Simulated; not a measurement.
# Band gap of ZnCdTeSe (zincblende [001] superlattice) (Pmm2) from density functionals to GW, part 2 of 2

Which level of theory is worth its cost for the gap of ZnCdTeSe (zincblende [001] superlattice) (Pmm2)?

Density functionals, hybrids and G0W0, plane waves, PAW. Known limits of the many-body steps: not at the basis limit; no spin-orbit coupling; coarse k mesh.

So far. Step 3 (LDA+SOC on the 6×6×2 mesh): The gap stands −0.18 eV against LDA. Step 4 (HSE06 on the 4×4×2 mesh): The gap stands +1.17 eV against LDA.

The structure was built from a prototype and need not be the compound's stable phase.

In doubt: masses and optical values from hybrid runs of this build are listed as unsure (step 6), which bears on the screening that GW takes from such a start.

**5. G0W0@LDA, 4×4×2 mesh, 644 empty bands, screening to 120 eV**

G0W0 replaces the xc potential by the self-energy, built once from these orbitals. Only a window of levels is corrected, while the sums run over the empty bands that the input names.

This step: G0W0 on LDA, plane waves, PAW.

input.yaml

```yaml
crystal:
  lattice:
    - [4.250159018, 0.0, 0.0]
    - [0.0, 4.2271697514, 0.0]
    - [0.0, 0.0, 12.0148071608]
  atoms:
    - { symbol: Cd, position: [0.0, 0.0, 0.0708994196] }
    - { symbol: Se, position: [0.5, 0.0, 0.1960476262] }
    - { symbol: Cd, position: [0.5, 0.5, 0.3223792204] }
    - { symbol: Se, position: [0.0, 0.5, 0.448036058] }
    - { symbol: Zn, position: [0.0, 0.0, 0.5535751463] }
    - { symbol: Te, position: [0.5, 0.0, 0.677016734] }
    - { symbol: Zn, position: [0.5, 0.5, 0.8020307332] }
    - { symbol: Te, position: [0.0, 0.5, 0.9250645807] }
kpoints:
  mp_grid: { grid: [4, 4, 2] }
hamiltonian:
  xc: lda
scf:
  occupations: { method: fixed }
gw:
  n_empty_bands: 644
  ecut_chi: 120.0
  qp_bands: [v2, c2]
  qp_kpoints: band_edges
  screening: { model: contour_deformation }
```

Started as:

```bash
dft run input.yaml --threads 3 --pin off --max-ram 92160MiB --backend cuda --events-out ev --progress --plain --runs-dir out --devices 1 --max-vram 13GiB
```

Numbers of over 12 decimals in the logs are rounded to 6 here.

What it wrote:

```text
GPUs: using 1 of 1 available (devices: 1).
[...]
GPU FFT provider: cuFFT
GPU libraries: cuBLAS 13.8.2, cuFFT 12.4.0, cuSOLVER 12.3.4
Crystal: 8 atoms, lattice volume = 215.860 Å³
Basis set: ecut = 420 eV, 4201 PW (Γ)
Bands: 77, of which v1, the nominal top of the filled ones, is band 64 counted from 1 (63 counted from 0)
Symmetry: 4 space group operations
[...]
k-points: 18 of 32
[...]
1    66      9.6426    -9.5127    -3.8408   -13.7618  0.7448    10.0708    10.0510  root
[...]
16    63      5.4256   -16.9197     2.1936   -14.2884  0.7079     4.9624     4.9879  root
    16    64      5.4844   -16.3885     2.0218   -13.9440  0.7127     5.0390     5.0617  root
    16    65     10.0787    -6.7591    -3.7130   -10.7019  0.7579    10.3128    10.3084  root
    16    66     10.0879    -6.7733    -3.7087   -10.7079  0.7576    10.3180    10.3138  root
[key lines of the parts left out:]
SCF converged after 9 iterations
Free energy (F): -47152.827515 eV
Fermi energy:    7.777914 eV
```

The job ended after 61 s (1 × NVIDIA H100 80GB HBM3 (shared by 6 runs) with 3 threads of AMD EPYC 7R13 (Zen 3), shared host; peak memory 3.7 GiB; 1.8 min of CPU time).

This step gave:

| Property | Result |
| --- | --- |
| bands summed | 708 |
| RPA ε∞ on this mesh (eigenvalues) | 17.01, 23.81, 33.88 |
| plane waves in the screening matrix | 649 |
| G0W0 gap on the mesh | 1.350 eV |
| k of the valence top | 0, 0, 0 |
| k of the conduction bottom | 0, 0, 0 |
| starting gap on the mesh | 0.5205 eV |
| least direct G0W0 gap on the computed points | 1.350 eV |

The gap on the mesh goes from 0.52 eV to 1.35 eV, a correction of +0.83 eV. Between the two edge states, bare exchange in place of the xc potential would open the gap by 6.18 eV, and correlation takes back 5.35 eV.

**6. G0W0@HSE06, 4×4×2 mesh, 299 empty bands, screening to 72 eV**

The same correction from a different start measures what one shot leaves open. Bands and cutoff are not those of the step before, so part of the change comes from them.

This step: G0W0 on HSE06, plane waves, PAW.

Changes to input.yaml since step 5:

```diff
@@ -17,3 +17,3 @@
 hamiltonian:
-  xc: lda
+  xc: hse06
 scf:
@@ -21,4 +21,4 @@
 gw:
-  n_empty_bands: 644
-  ecut_chi: 120.0
+  n_empty_bands: 299
+  ecut_chi: 72
   qp_bands: [v2, c2]
```

What it wrote:

```text
GPUs: using 1 of 1 available (devices: 1).
[...]
GPU FFT provider: cuFFT
GPU libraries: cuBLAS 13.8.2, cuFFT 12.4.0, cuSOLVER 12.3.4
Crystal: 8 atoms, lattice volume = 215.860 Å³
Basis set: ecut = 420 eV, 4201 PW (Γ)
Bands: 77, of which v1, the nominal top of the filled ones, is band 64 counted from 1 (63 counted from 0)
Symmetry: 4 space group operations
[...]
k-points: 18 of 32
[...]
1    65     10.3063    -9.2783    -3.2500   -12.7615  0.8120    10.5401    10.5394  root
     1    66     10.4943    -8.0485    -3.4582   -11.7192  0.8116    10.7075    10.7069  root
[...]
16    63      5.0718   -16.7363     2.1144   -14.4642  0.7771     4.9135     4.9140  root
    16    64      5.1666   -16.1852     1.9548   -14.0590  0.7811     4.9947     4.9952  root
    16    65     10.7577    -6.3232    -3.3457    -9.6865  0.8199    10.7753    10.7753  root
    16    66     10.7623    -6.3342    -3.3430    -9.6954  0.8196    10.7804    10.7804  root
[key lines of the parts left out:]
Free energy (F): -48068.992428 eV
Fermi energy:    7.580693 eV
```

Run time: 2 min. Hardware: 1 × NVIDIA H100 80GB HBM3 (shared by 6 runs) with 3 threads; peak memory 2.8 GiB; 2.5 min of CPU time.

Numbers from this step:

```
bands summed                                 : 363
RPA ε∞ on this mesh (eigenvalues)            : 6.211, 6.947, 7.008
plane waves in the screening matrix          : 297
G0W0 gap on the mesh                         : 2.060 eV
k of the valence top                         : 0, 0, 0
k of the conduction bottom                   : 0, 0, 0
starting gap on the mesh                     : 1.701 eV
least direct G0W0 gap on the computed points : 2.060 eV
```

Against the run with 4×4×2 mesh, 644 empty bands, screening to 120 eV on LDA, the gap moves by +0.71 eV, while the start moved by +1.18 eV.

**7. Gap and cost by level**

Times are wall times on 1 × NVIDIA H100 80GB HBM3 (shared by 6 runs) with 3 threads of AMD EPYC 7R13 (Zen 3), shared host, good to a factor of about two. G0W0 rows are gaps on the mesh, lowered by the amount that the mesh misses the start's edges, a rough step that assumes the same correction there, and left as they are where G0W0 moved an edge. Each GW time includes its own self-consistent start, and the row with a band path holds that path's cost.

| level | mesh | empty bands, cutoff | gap (eV) | least direct gap (eV) | time |
| --- | --- | --- | --- | --- | --- |
| LDA | 6×6×2 | - | 0.53 | 0.53 | 8.4 s |
| LDA+SOC | 6×6×2 | - | 0.35 | 0.35 | 12 s |
| HSE06 | 4×4×2 | - | 1.70 | 1.70 | 46 s |
| G0W0@LDA | 4×4×2 | 644, 120 eV | 1.35 | - | 61 s |
| G0W0@HSE06 | 4×4×2 | 299, 72 eV | 2.06 | - | 2 min |

**8. What came out**

```yaml
lda: 0.53 eV
lda_soc: 0.35 eV
hse06: 1.70 eV
g0w0_lda: 1.35 eV (708 bands)
g0w0_hse06: 2.06 eV (363 bands)
how_g0w0_is_read: gap on the mesh, lowered by the amount that the mesh misses the start's edges, a rough step that assumes the same correction there
known_limits: not at the basis limit; no spin-orbit coupling; coarse k mesh
```

What this shows: No functional comes within 0.25 eV of G0W0@LDA. Of the functionals, HSE06 lies nearest G0W0@LDA (+0.35 eV). The G0W0 values span 0.71 eV over their starting points, which themselves span 1.18 eV; the highest and lowest are at different counts of bands, so the spread is not like for like. Spin-orbit coupling changes the LDA gap by −0.18 eV; only rows marked SOC hold it. The G0W0 rows differ in bands and cutoff, so their differences hold a basis part of either sign. Bands and cutoff are finite, so the gap is not at the basis limit. The miss can reach some tenths of an eV and take either sign; the mesh is an error of its own. The 4×4×2 mesh is coarse for this cell (its supercell is 17 Å along the shortest edge). The RPA ε∞ on it, from the LDA start, is 17.01, 23.81 and 33.88; such meshes misread the long-range screening, most where the gap is narrow.

[Paths, hosts, dates, memory and timing lines, banners, echoed tables and standing remarks are left out of the program output.]

[Logs are printed without paths, hosts, clocks, repeated set-up lines and the standing remarks that a program may print on its own settings, such as how far it seeks lower states.]

[Runs of the session that timed out or met a known fault of the program may be left out.]

[Cells called generated may have been cut or substituted from an entry of the Crystallography Open Database or the Materials Project.]

[Hosts, paths, dates, database ids (printed as entryN), source tags and the programs' standing remarks are cut or masked in the printed files.]
